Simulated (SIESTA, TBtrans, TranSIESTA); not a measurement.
# 2 layers of Cu in Ni(100), on the host's in-plane sites: electron transport, part 2 of 3

How much does the conductance of 2 layers of Cu in Ni(100), on the host's in-plane sites change when one lead's moments are turned? The current runs along the third cell vector; the first and last atoms are layers of the leads.

SIESTA 5.4.2, TranSIESTA 5.4.2 and TBtrans 5.4.2; LDA, numerical atomic orbitals (DZP), PseudoDojo norm-conserving files converted to PSML; Green functions with half-infinite leads (the session's first sound run).

So far. Step 2 (One principal layer of the lead): SIESTA lists orbital radii in bohr. The longest on the lead's atoms, 6.13 bohr, is 3.24 Å, so two such orbitals overlap up to 6.49 Å; the nearest atoms of layers two apart are 8.97 Å apart. The projectors of the pseudopotentials let the Hamiltonian reach a little farther than the overlap. Step 3 (The junction at zero bias, case parallel): The open region is not held to a fixed charge; it ends 9.4e-5 electron over neutrality, which is small.

## Step 4: Transmission at zero bias, case parallel

This step: LDA, numerical atomic orbitals (DZP), PseudoDojo norm-conserving files converted to PSML; open system by non-equilibrium Green functions (TBtrans 5.4.2).

With the Hamiltonian fixed, the transmission follows on an energy grid along the real axis; no further self-consistency is needed.

File TBT.fdf:

```
TS.Voltage 0 eV
%block TBT.k
  20 0 0 0.0
  0 20 0 0.0
  0 0 1 0.0
%endblock TBT.k
%block TBT.Contour.line
  from -1.02 eV to 1.02 eV
  delta 0.04 eV
  method mid-rule
%endblock TBT.Contour.line
TBT.T.Bulk true
TBT.DOS.Gf true
TBT.T.Eig 0
TBT.Elecs.Eta 0.0001 eV
%include DEV.fdf
```

The run is started by

```sh
$ OMP_NUM_THREADS=1 mpirun -n 4 tbtrans TBT.fdf > parallel.tbt0.out
```

The log of the run:

```text
[set-up: chosen lines alone; mixer, timer, moment and ruler lines and repeats of a warning are left out throughout]
                           *  WELCOME TO TBtrans  *
reinit: Reading from file TBT.fdf
reinit: System Label: DEV
tbt: Number of transport k-points = 202
tbt: Electronic temperature (reference)             =  300.0000 K
tbt: No applied bias
tbt:           >> Electrodes <<
tbt: >> Left
tbt:   Chemical shift                               =    0.000000 eV
tbt:   Electronic temperature                       =  300.000000 K
tbt:   Electrode self-energy imaginary Eta          =  0.1000E-03 eV
tbt: >> Right
tbt:   Chemical shift                               =    0.000000 eV
tbt:   Electronic temperature                       =  300.000000 K
tbt:   Electrode self-energy imaginary Eta          =  0.1000E-03 eV
ts:              >> TBtrans contour <<
 Left principal cell is perfect!
 Right principal cell is perfect!
Region (6): [A]-device
  [ 5 -- 10 ]
  [ 1 -- 4 ]
  [ 5 -- 8 ]
  [ 11 -- 14 ]
  [ 7 -- 10 ]
Region (3): [TRI] device region
tbt: [memory] sum of electrode and sparse: 5.077 MB
tbt: Estimated file size of DEV.TBT_UP.nc: 10.582 MB
[...]
Currents (ensure entire Fermi function window):
Left -> Right, V [V] / I [A]:  0.00000     V /  0.00000     A
Left -> Right, V [V] / P [W]:  0.00000     V /  0.00000     W
[...]
tbt: Estimated file size of DEV.TBT_DN.nc: 10.582 MB
[...]
Currents (ensure entire Fermi function window):
Left -> Right, V [V] / I [A]:  0.00000     V /  0.00000     A
Left -> Right, V [V] / P [W]:  0.00000     V /  0.00000     W
```

Wall time 4.7 min (4 MPI ranks of Arm Neoverse V1, shared host); peak memory 0.27 GiB.

Numbers from this step:

```
transmission of spin up   : 0.7310
transmission of spin down : 0.6498
open channels, spin up    : 0.7822
open channels, spin down  : 2.346
conductance               : 0.6783 G₀
conductance per area      : 8.48e14 S/m²
```

Each spin. Transmission against energy, zero at the Fermi level:

| energy (eV) | up | down |
| --- | --- | --- |
| -1.000 | 0.632 | 0.520 |
| -0.920 | 0.682 | 0.405 |
| -0.880 | 0.679 | 0.428 |
| -0.800 | 0.754 | 0.422 |
| -0.720 | 0.804 | 0.491 |
| -0.640 | 0.767 | 0.544 |
| -0.600 | 0.628 | 0.471 |
| -0.520 | 0.614 | 0.451 |
| -0.440 | 0.600 | 0.450 |
| -0.360 | 0.618 | 0.514 |
| -0.320 | 0.619 | 0.512 |
| -0.240 | 0.660 | 0.565 |
| -0.160 | 0.719 | 0.631 |
| -0.120 | 0.726 | 0.646 |
| -0.040 | 0.730 | 0.584 |
| 0.000 | 0.731 | 0.650 |
| 0.040 | 0.731 | 0.639 |
| 0.120 | 0.736 | 0.590 |
| 0.160 | 0.755 | 0.585 |
| 0.240 | 0.751 | 0.596 |
| 0.320 | 0.759 | 0.615 |
| 0.360 | 0.760 | 0.663 |
| 0.440 | 0.779 | 0.710 |
| 0.520 | 0.795 | 0.723 |
| 0.600 | 0.811 | 0.724 |
| 0.640 | 0.819 | 0.724 |
| 0.720 | 0.824 | 0.739 |
| 0.800 | 0.843 | 0.743 |
| 0.880 | 0.846 | 0.743 |
| 0.920 | 0.846 | 0.743 |
| 1.000 | 0.844 | 0.772 |

At the mean Fermi level; k in fractions of b1, b2. Transmission by k, spin up, the first 40 of 202 rows:

| k1 | k2 | weight | t |
| --- | --- | --- | --- |
| -0.45 | 0 | 0.005 | 0.9722 |
| -0.4 | 0 | 0.005 | 0.9923 |
| -0.35 | 0 | 0.005 | 0.9981 |
| -0.3 | 0 | 0.005 | 1 |
| -0.25 | 0 | 0.005 | 0.9948 |
| -0.2 | 0 | 0.005 | 0.9727 |
| -0.15 | 0 | 0.005 | 0.9315 |
| -0.1 | 0 | 0.005 | 0.8938 |
| -0.05 | 0 | 0.005 | 0.8866 |
| 0 | 0 | 0.0025 | 0.8921 |
| 0.5 | 0 | 0.0025 | 0.5737 |
| -0.45 | 0.05 | 0.005 | 1.007 |
| -0.4 | 0.05 | 0.005 | 0.9976 |
| -0.35 | 0.05 | 0.005 | 0.999 |
| -0.3 | 0.05 | 0.005 | 0.9999 |
| -0.25 | 0.05 | 0.005 | 0.9955 |
| -0.2 | 0.05 | 0.005 | 0.976 |
| -0.15 | 0.05 | 0.005 | 0.9373 |
| -0.1 | 0.05 | 0.005 | 0.8984 |
| -0.05 | 0.05 | 0.005 | 0.885 |
| 0 | 0.05 | 0.005 | 0.8866 |
| 0.05 | 0.05 | 0.005 | 0.885 |
| 0.1 | 0.05 | 0.005 | 0.8984 |
| 0.15 | 0.05 | 0.005 | 0.9373 |
| 0.2 | 0.05 | 0.005 | 0.976 |
| 0.25 | 0.05 | 0.005 | 0.9955 |
| 0.3 | 0.05 | 0.005 | 0.9999 |
| 0.35 | 0.05 | 0.005 | 0.999 |
| 0.4 | 0.05 | 0.005 | 0.9976 |
| 0.45 | 0.05 | 0.005 | 1.007 |
| 0.5 | 0.05 | 0.005 | 2.30e-7 |
| -0.45 | 0.1 | 0.005 | 1.15e-7 |
| -0.4 | 0.1 | 0.005 | 0.9991 |
| -0.35 | 0.1 | 0.005 | 0.9993 |
| -0.3 | 0.1 | 0.005 | 0.9999 |
| -0.25 | 0.1 | 0.005 | 0.9981 |
| -0.2 | 0.1 | 0.005 | 0.9859 |
| -0.15 | 0.1 | 0.005 | 0.9563 |
| -0.1 | 0.1 | 0.005 | 0.9198 |
| -0.05 | 0.1 | 0.005 | 0.8984 |

Mulliken DOS an atom, spin up over height of the atomic layer and energy from the Fermi level.

Ten even steps from '_' (0.09 states/eV) to '@' (2.67 states/eV), each cell a mean:
```
____________
____________
____________
____________
____________
____________
____________
____________
____________
::@@####@@::
____________
____________
____________
__..____..__
____________
____________
##%%____%%##
%%@@____@@%%
##%%....%%##
==**....**==
==##....##==
--**....**--
```
Columns: height of the atomic layer (Å) from 7.92 to 17.1 (not evenly spaced); rows upwards: energy from the Fermi level (eV) from -1 to 1.

At the mean Fermi level; k in fractions of b1, b2. Transmission by k, spin down, the first 40 of 202 rows:

| k1 | k2 | weight | t |
| --- | --- | --- | --- |
| -0.45 | 0 | 0.005 | 0.001746 |
| -0.4 | 0 | 0.005 | 0.001792 |
| -0.35 | 0 | 0.005 | 0.7438 |
| -0.3 | 0 | 0.005 | 0.9849 |
| -0.25 | 0 | 0.005 | 0.9999 |
| -0.2 | 0 | 0.005 | 0.9751 |
| -0.15 | 0 | 0.005 | 0.9065 |
| -0.1 | 0 | 0.005 | 0.7551 |
| -0.05 | 0 | 0.005 | 0.914 |
| 0 | 0 | 0.0025 | 0.9189 |
| 0.5 | 0 | 0.0025 | 0.001717 |
| -0.45 | 0.05 | 0.005 | 0.06484 |
| -0.4 | 0.05 | 0.005 | 0.3689 |
| -0.35 | 0.05 | 0.005 | 0.7395 |
| -0.3 | 0.05 | 0.005 | 0.9801 |
| -0.25 | 0.05 | 0.005 | 1 |
| -0.2 | 0.05 | 0.005 | 0.9798 |
| -0.15 | 0.05 | 0.005 | 0.9048 |
| -0.1 | 0.05 | 0.005 | 0.5599 |
| -0.05 | 0.05 | 0.005 | 0.7501 |
| 0 | 0.05 | 0.005 | 0.914 |
| 0.05 | 0.05 | 0.005 | 0.7501 |
| 0.1 | 0.05 | 0.005 | 0.5599 |
| 0.15 | 0.05 | 0.005 | 0.9048 |
| 0.2 | 0.05 | 0.005 | 0.9798 |
| 0.25 | 0.05 | 0.005 | 1 |
| 0.3 | 0.05 | 0.005 | 0.9801 |
| 0.35 | 0.05 | 0.005 | 0.7395 |
| 0.4 | 0.05 | 0.005 | 0.3689 |
| 0.45 | 0.05 | 0.005 | 0.06484 |
| 0.5 | 0.05 | 0.005 | 0.001793 |
| -0.45 | 0.1 | 0.005 | 0.122 |
| -0.4 | 0.1 | 0.005 | 0.3819 |
| -0.35 | 0.1 | 0.005 | 0.73 |
| -0.3 | 0.1 | 0.005 | 0.9805 |
| -0.25 | 0.1 | 0.005 | 1.002 |
| -0.2 | 0.1 | 0.005 | 0.9924 |
| -0.15 | 0.1 | 0.005 | 0.9396 |
| -0.1 | 0.1 | 0.005 | 0.7952 |
| -0.05 | 0.1 | 0.005 | 0.5599 |

Mulliken DOS an atom, spin down over height of the atomic layer and energy from the Fermi level.

Ten even steps from '0' (0.08 states/eV) to '9' (2.22 states/eV), each cell a mean:
```
000000
000000
000000
000000
000000
000000
100001
210012
520025
850058
970079
770077
560065
460064
580085
591195
481184
450054
461164
671176
451154
461164
```
Columns: height of the atomic layer (Å) from 7.92 to 17.1 (not evenly spaced); rows upwards: energy from the Fermi level (eV) from -1 to 1.

Each spin. Table of open channels of the lead by energy, zero at the Fermi level:

| energy (eV) | up | down |
| --- | --- | --- |
| -1.000 | 2.04 | 1.62 |
| -0.920 | 2.19 | 1.88 |
| -0.880 | 2.23 | 1.97 |
| -0.800 | 2.36 | 1.99 |
| -0.720 | 2.49 | 2.01 |
| -0.640 | 2.45 | 1.92 |
| -0.600 | 2.06 | 1.86 |
| -0.520 | 1.15 | 1.99 |
| -0.440 | 0.652 | 1.79 |
| -0.360 | 0.692 | 1.79 |
| -0.320 | 0.692 | 1.79 |
| -0.240 | 0.791 | 2.01 |
| -0.160 | 0.782 | 2.03 |
| -0.120 | 0.782 | 2.06 |
| -0.040 | 0.782 | 2.19 |
| 0.000 | 0.782 | 2.35 |
| 0.040 | 0.782 | 2.34 |
| 0.120 | 0.802 | 2.22 |
| 0.160 | 0.842 | 1.79 |
| 0.240 | 0.842 | 1.18 |
| 0.320 | 0.802 | 0.999 |
| 0.360 | 0.822 | 0.812 |
| 0.440 | 0.842 | 0.851 |
| 0.520 | 0.862 | 0.792 |
| 0.600 | 0.882 | 0.812 |
| 0.640 | 0.882 | 0.812 |
| 0.720 | 0.882 | 0.852 |
| 0.800 | 0.902 | 0.852 |
| 0.880 | 0.922 | 0.852 |
| 0.920 | 0.922 | 0.852 |
| 1.000 | 0.892 | 0.842 |

Each spin; device region. Density of states against energy, zero at the Fermi level; read off at these points; values in states/eV:

| energy (eV) | up | down |
| --- | --- | --- |
| -1.000 | 6.22 | 6.24 |
| -0.920 | 7.03 | 5.32 |
| -0.880 | 8.05 | 5.76 |
| -0.800 | 7.44 | 5.70 |
| -0.720 | 7.97 | 5.96 |
| -0.640 | 10.4 | 5.43 |
| -0.600 | 9.89 | 5.10 |
| -0.560 | 12.4 | 5.18 |
| -0.520 | 8.54 | 7.85 |
| -0.440 | 1.17 | 7.27 |
| -0.360 | 1.11 | 9.53 |
| -0.320 | 1.19 | 5.49 |
| -0.240 | 2.30 | 5.67 |
| -0.160 | 1.23 | 5.89 |
| -0.120 | 0.978 | 5.96 |
| -0.040 | 0.880 | 6.59 |
| 0.000 | 0.853 | 7.29 |
| 0.040 | 0.836 | 7.39 |
| 0.120 | 23.5 | 7.23 |
| 0.160 | 1.18 | 5.93 |
| 0.240 | 1.08 | 3.58 |
| 0.320 | 0.750 | 2.39 |
| 0.360 | 0.841 | 1.46 |
| 0.440 | 0.802 | 1.25 |
| 0.520 | 0.767 | 0.922 |
| 0.600 | 0.768 | 0.873 |
| 0.640 | 0.755 | 0.852 |
| 0.720 | 0.735 | 1.01 |
| 0.800 | 0.768 | 0.945 |
| 0.880 | 0.789 | 0.881 |
| 0.920 | 0.793 | 0.809 |
| 1.000 | 1.04 | 0.881 |

The conductance is 0.678 G0. By hand: With G0 = 2e²/h = 77.48 µS, G = 0.678 × 77.48 µS = 52.6 µS, a resistance of 19.0 kΩ a cell. Per area that is a resistance of 0.00118 Ω µm².

## Step 5: The second electrode, moments turned, case antiparallel

This step: LDA, numerical atomic orbitals (DZP), PseudoDojo norm-conserving files converted to PSML; periodic bulk run (SIESTA 5.4.2).

System of this step: principal layer of the right lead, moments turned. It takes space group Fm-3m (No. 225, cubic). The conventional cell has a = 3.520 Å, b = 3.520 Å, c = 3.520 Å, α = 90.00°, β = 90.00°, γ = 90.00°. Ni has 12 Ni at 2.49 Å nearest.

With opposed moments the two leads differ, so the upper one needs an electrode run of its own, started with the moments turned.

File ELECR.fdf:

```
SystemLabel ELECR
NumberOfAtoms 4
NumberOfSpecies 2
%block ChemicalSpeciesLabel
  1 28 Ni
  2 29 Cu
%endblock ChemicalSpeciesLabel
LatticeConstant 1.0 Ang
%block LatticeVectors
  2.489016 0.000000 0.000000
  0.000000 2.489016 0.000000
  0.000000 0.000000 7.040000
%endblock LatticeVectors
AtomicCoordinatesFormat Ang
%block AtomicCoordinatesAndAtomicSpecies
  0.000000 0.000000 0.880000 1
  1.244508 1.244508 2.640000 1
  0.000000 0.000000 4.400000 1
  1.244508 1.244508 6.160000 1
%endblock AtomicCoordinatesAndAtomicSpecies
%block DM.InitSpin
  1 -0.70
  2 -0.70
  3 -0.70
  4 -0.70
%endblock DM.InitSpin
XC.Functional LDA
XC.Authors PW92
PAO.BasisSize DZP
PAO.EnergyShift 0.01 Ry
PAO.SplitNorm 0.15
Mesh.Cutoff 300 Ry
ElectronicTemperature 300 K
Spin polarized
MaxSCFIterations 200
SCF.MustConverge true
SCF.DM.Tolerance 0.0001
SCF.H.Tolerance 0.001 eV
SCF.Mixer.Method Pulay
SCF.Mixer.Weight 0.05
SCF.Mixer.History 10
WriteMullikenPop 1
%block kgrid.MonkhorstPack
  10 0 0 0.0
  0 10 0 0.0
  0 0 14 0.0
%endblock kgrid.MonkhorstPack
Diag.ParallelOverK true
TS.HS.Save true
TS.DE.Save true
```

The run is started by

```sh
$ OMP_NUM_THREADS=1 mpirun -n 4 siesta ELECR.fdf > antiparallel.lead2.out
```

The log of the run:

```text
[set-up: chosen lines alone; mixer, timer, moment and ruler lines and repeats of a warning are left out throughout]
                           *  WELCOME TO SIESTA  *
reinit: Reading from file ELECR.fdf
reinit: System Label: ELECR
Semicore shell(s) with  8 electrons included in the valence for Ni
Semicore shell(s) with  8 electrons included in the valence for Cu
# WARNING: This information might be incomplete!
siesta: System type = bulk
initatomlists: Number of atoms, orbitals, and projectors:      4    76    72
redata: Spin configuration                          = collinear
redata: Mesh Cutoff                                 =   300.0000 Ry
redata: Max. number of SCF Iter                     =      200
Total number of electrons:    72.000000
siesta: k-grid: Number of k-points = 760
Attempting to read DM from file... Failed...
InitMesh: MESH = 30 x 30 x 80 = 72000
InitMesh: Mesh cutoff (required, used) =   300.000   356.892 Ry
[...]
iscf     Eharris(eV)        E_KS(eV)     FreeEng(eV)     dDmax    Ef(eV) dHmax(eV)
   scf:    1   -18200.084550   -18228.558957   -18228.571840  0.716874 -1.314248 13.794248
   scf:    2   -18237.877659   -18233.371406   -18233.384606  0.108755 -1.764788 11.557262
   scf:    3   -18247.190106   -18244.386673   -18244.402396  0.449062 -4.062063  0.291655
   scf:    4   -18244.397156   -18244.395981   -18244.411554  0.012745 -3.989961  0.343159
   scf:    5   -18244.416206   -18244.406305   -18244.421873  0.014692 -3.984429  0.053054
   scf:    6   -18244.406610   -18244.406486   -18244.422056  0.001254 -3.990621  0.026974
   scf:    7   -18244.407000   -18244.406727   -18244.422233  0.002959 -3.994427  0.004325
   scf:    8   -18244.406634   -18244.406700   -18244.422192  0.001153 -3.987163  0.024508
mix: Pulay -- inversion failed, > SVD [rank/size] 5 / 7
   scf:    9   -18244.406768   -18244.406751   -18244.422244  0.000974 -3.992673  0.001511
   scf:   10   -18244.406752   -18244.406751   -18244.422244  0.000011 -3.992619  0.001522
   scf:   11   -18244.406752   -18244.406751   -18244.422244  0.000006 -3.992580  0.001418
   scf:   12   -18244.406753   -18244.406752   -18244.422244  0.000065 -3.992664  0.002040
   scf:   13   -18244.406761   -18244.406757   -18244.422245  0.000114 -3.991605  0.000342
   scf:   14   -18244.406757   -18244.406757   -18244.422245  0.000012 -3.991525  0.000113
SCF Convergence by DM+H criterion
max |DM_out - DM_in|         :     0.0000116617
max |H_out - H_in|      (eV) :     0.0001125746
SCF cycle converged after 14 iterations
[...]
siesta: E_KS(eV) =           -18244.4068
[...]
Max    0.000000    constrained
[...]
siesta: Final energy (eV):
siesta:  Band Struct. =   -2715.320774
siesta:       Kinetic =    8605.024175
siesta:       Hartree =    5076.517815
siesta:         Edftu =       0.000000
siesta:       Eso     =       0.000000
siesta:    Ext. field =       0.000000
siesta:         Exch. =   -2134.819992
siesta:         Corr. =    -169.232417
siesta:     Bulk bias =       0.000000
siesta:   Exch.-corr. =   -2304.052409
siesta:  Ion-electron =  -19072.998874
siesta:       Ion-ion =  -10548.897464
siesta:       Ekinion =       0.000000
siesta: D3 dispersion =       0.000000
siesta:         Total =  -18244.406757
siesta:         Fermi =      -3.991525
[...]
WARNING: BASIS_ENTHALPY and BASIS_HARRIS_ENTHALPY files are deprecated. They will be removed in future releases.
[...]
Mulliken Atomic Populations:
Atom #   charge [q] valence [e]      Sz [e]  Species
     1     0.000000   18.000000   -0.657910  Ni
     2     0.000000   18.000000   -0.657910  Ni
     3    -0.000000   18.000000   -0.657910  Ni
     4    -0.000000   18.000000   -0.657910  Ni
-------------------------------------------
 Total    -0.000000               -2.631638
[...]
Job completed
Job completed
```

Elapsed: 35 s, on 4 MPI ranks; peak memory 0.72 GiB.

Numbers from this step:

- orbitals: 76

Mulliken moment by atom:

| atom | Mulliken moment (μB) |
| --- | --- |
| Ni1 | -0.658 |
| Ni2 | -0.658 |
| Ni3 | -0.658 |
| Ni4 | -0.658 |

(Part 2 of 3 ends here.)

[Logs are printed without paths, hosts, clocks, repeated set-up lines and the standing remarks that a program may print on its own settings, such as how far it seeks lower states.]

[Hosts, paths, dates, database ids (printed as entryN), source tags and the programs' standing remarks are cut or masked in the printed files.]

[The hand estimate by Mott's formula is printed only where it lies within 25 % of the full integral.]
